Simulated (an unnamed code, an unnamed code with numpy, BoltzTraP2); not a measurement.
# Strain and the band edges of GeCl2 (invented, CdI2 type), part 2 of 2

Wanted: volume and shear deformation potentials of GeCl2 (invented, CdI2 type), with elastic constants from the same runs. The cell was relaxed beforehand at this level; its volume lies 15.9 % over that of the starting entry.

unnamed code; DFT PBEsol, scalar-relativistic, plane waves, PAW.

So far. Step 5 (Strained cell: uniform, -0.5 %): The pressure is 0.21 GPa.

## Step 8: Strained cell: along z, +0.5 %

A stretch along z gives the potentials and stresses for that axis.

The cell differs from the one that the last finished run ended in (a 3.833 → 3.852 Å, c 6.281 → 6.312 Å; other edges change by under 0.2 %).

File input.yaml:

```yaml
crystal:
  lattice:
    - [3.8521394592, 0.0, 0.0]
    - [-1.9260697296, 3.3360506306, 0.0]
    - [0.0, 0.0, 6.3124747439]
  atoms:
    - { symbol: Ge, position: [0.0, 0.0, 0.0] }
    - { symbol: Cl, position: [0.3333333333, 0.6666666667, 0.2336128211] }
    - { symbol: Cl, position: [0.6666666667, 0.3333333333, 0.7663871789] }
kpoints:
  mp_grid: { grid: [6, 6, 4] }
hamiltonian:
  xc: pbesol
scf:
  occupations: { method: gaussian, width: 0.01 }
  n_extra_bands: 6
output:
  forces: true
  stress: true
  eigenvalues: true
  eigenstates: { kpoints: [[0.0, 0.0, 0.5], [0.333333333, 0.333333333, 0.5]] }
  write_potential: true
  volumetric_format: npy
relax:
  adjacent_minimum: "off"
  f_tol: 0.002
  max_steps: 30
```

On the command line:

```console
> dft run input.yaml --threads 2 --pin off --max-ram 5120MiB --backend cpu --events-out ev --progress --plain --runs-dir out
```

Numbers of over 12 decimals in the logs are rounded to 6 here.

The log of the run:

```text
[...]
Crystal: 3 atoms, lattice volume = 81.121 Å³
Basis set: ecut = 420 eV, 1617 PW (Γ), exchange–correlation on 54×54×90 points (8 copies of the dense FFT grid, shifted against one another)
Bands: 20, of which v1, the nominal top of the filled ones, is band 14 counted from 1 (13 counted from 0)
Symmetry: 12 space group operations
[...]
k-point 23: bands = [... 10 lower, -0.8593, 0.8329, 0.8329, 2.7346, 7.0215, 7.0215, 7.6967, 11.6343, ... 2 higher]
--- Relaxed structure (4 steps of the walk, 4 accepted, 0 SCFs on fresh bases) ---
  F+E_penalty+E_count = -6377.36879657 eV   max|allowed force component| = 2.050e-4 eV/Å
  atoms:
    - { symbol: Ge, position: [0, 0, 0] }
    - { symbol: Cl, position: [0.333333, 0.666667, 0.232498] }
    - { symbol: Cl, position: [0.666667, 0.333333, 0.767502] }
[key lines of the parts left out:]
SCF converged after 3 iterations
Free energy (F): -6377.368797 eV
Fermi energy:    3.912844 eV
P = ⅓ Tr σ = -0.0062 GPa (-0.062 kbar)
```

Elapsed: 4.2 s, on 2 threads of Arm Neoverse V2, shared host; peak memory 0.35 GiB; 7.9 s of CPU time.

From the run's Fermi level; bands 1 to 14 are filled. Levels at the listed points:

```tsv
k1	k2	k3	band 12 (eV)	band 13 (eV)	band 14 (eV)	band 15 (eV)	band 16 (eV)	band 17 (eV)
0	0	0.5	-3.124	-3.124	-1.577	1.178	2.705	2.705
0.3333	0.3333	0.5	-3.08	-3.08	-1.178	3.109	3.109	3.784
```

## Step 9: Strained cell: along z, -0.5 %

The opposite sign, so that central differences cancel the even orders.

The cell differs from the one that the last finished run ended in (c 6.312 → 6.250 Å).

input.yaml: that of step 8 with these lines changed.

```diff
@@ -4,3 +4,3 @@
     - [-1.9260697296, 3.3360506306, 0.0]
-    - [0.0, 0.0, 6.3124747439]
+    - [0.0, 0.0, 6.2496640499]
   atoms:
```

The log of the run:

```text
[...]
Crystal: 3 atoms, lattice volume = 80.314 Å³
Basis set: ecut = 420 eV, 1557 PW (Γ), exchange–correlation on 54×54×90 points (8 copies of the dense FFT grid, shifted against one another)
Bands: 20, of which v1, the nominal top of the filled ones, is band 14 counted from 1 (13 counted from 0)
Symmetry: 12 space group operations
[...]
k-point 23: bands = [... 10 lower, -0.7742, 0.9438, 0.9438, 2.8414, 7.1064, 7.1064, 7.7884, 11.7253, ... 2 higher]
--- Relaxed structure (4 steps of the walk, 4 accepted, 0 SCFs on fresh bases) ---
  F+E_penalty+E_count = -6377.36879264 eV   max|allowed force component| = 2.348e-4 eV/Å
  atoms:
    - { symbol: Ge, position: [0, 0, 0.0] }
    - { symbol: Cl, position: [0.333333, 0.666667, 0.234756] }
    - { symbol: Cl, position: [0.666667, 0.333333, 0.765244] }
[key lines of the parts left out:]
SCF converged after 3 iterations
Free energy (F): -6377.368793 eV
Fermi energy:    4.012462 eV
P = ⅓ Tr σ = 0.0167 GPa (0.167 kbar)
```

It took 4.1 s on 2 threads; peak memory 0.35 GiB.

From the run's Fermi level; bands 1 to 14 are filled. Levels at the listed points:

```tsv
k1	k2	k3	band 12 (eV)	band 13 (eV)	band 14 (eV)	band 15 (eV)	band 16 (eV)	band 17 (eV)
0	0	0.5	-3.127	-3.127	-1.558	1.171	2.696	2.696
0.3333	0.3333	0.5	-3.069	-3.069	-1.171	3.094	3.094	3.776
```

## Step 10: Deformation potentials

Levels of different cells share no zero. Differences between bands need none; single edges are taken against the potential at the nuclei and a deep semicore band.

This step: DFT PBEsol, scalar-relativistic, plane waves, PAW (unnamed code with numpy post-processing).

Numbers from this step:

```yaml
conduction_volume_potential: -1.638 eV, from the deepest semicore band
valence_volume_potential: 0.292 eV, from the deepest semicore band
longitudinal_constants: 41.7, 41.7, 3.6 GPa, along x, y and z of the run's Cartesian frame, ions relaxed
modulus_for_uniform_scaling_voigt: 12.7 GPa
bulk_modulus: 3.5 GPa
volume_deformation_potential_of_the_gap: -1.929 eV, dE_gap/dlnV
```

Central differences at +-0.005; hydro per unit volume strain; mean over a degenerate set; potential at the nuclei: smooth potential under a Gaussian of 0.2 Å, mean over atoms; neither reference gives absolute potentials. Deformation, by row:

```tsv
strain	band	point	kx (Å⁻¹)	ky (Å⁻¹)	kz (Å⁻¹)	dE/d(strain), from the electrostatic potential at the nuclei (eV)	the same from the deepest semicore band (eV)	lowest branch less the mean (eV)	highest branch less the mean (eV)
hydro	conduction	A	0	0	-0.5	-2.678	-1.638	-	-
hydro	valence	H	-1.087	0	-0.5	-0.749	0.292	-	-
xx	conduction	A	0	0	-0.5	-4.154	-2.686	-	-
xx	valence	H	-1.087	0	-0.5	-0.475	0.993	-	-
zz	conduction	A	0	0	-0.5	0.244	0.369	-	-
zz	valence	H	-1.087	0	-0.5	-1.2	-1.076	-	-
```

One per cent more volume, by uniform scaling, moves the gap of 2.35 eV by -19 meV.

## Step 11: Summary of results

| Property | Result |
| --- | --- |
| conduction volume potential | -1.638 eV, from the deepest semicore band |
| valence volume potential | 0.292 eV, from the deepest semicore band |
| longitudinal constants | 41.7, 41.7, 3.6 GPa, along x, y and z of the run's Cartesian frame, ions relaxed |
| modulus for uniform scaling (Voigt) | 12.7 GPa |
| bulk modulus | 3.5 GPa |
| volume deformation potential of the gap | -1.929 eV, dE_gap/dlnV |

**Reading.** The gap changes by -1.93 eV per unit of uniform volume strain; no pressure coefficient is given, since the simple scheme used here fails for monoclinic and triclinic cells, for very soft cells and where levels near the edge can cross. Uniform shrinking of the cell opens the gap. Differences between bands need no reference. Shifts of a single edge depend on the reference, and neither one used here is absolute. Spin–orbit coupling is left out, which can shift and split bands of the heavier elements. The structure was built on a prototype and is not known to exist; its stability against other structures was not tested. If the crystal is layered, the relaxed spacing and all that follows from it lack the dispersion forces that bind the layers.

[Launcher and loader lines and one remark on files are left out of these logs.]

[Logs are printed without paths, hosts, clocks, repeated set-up lines and the standing remarks that a program may print on its own settings, such as how far it seeks lower states.]

[Hosts, paths, dates, database ids (printed as entryN), source tags and the programs' standing remarks are cut or masked in the printed files.]
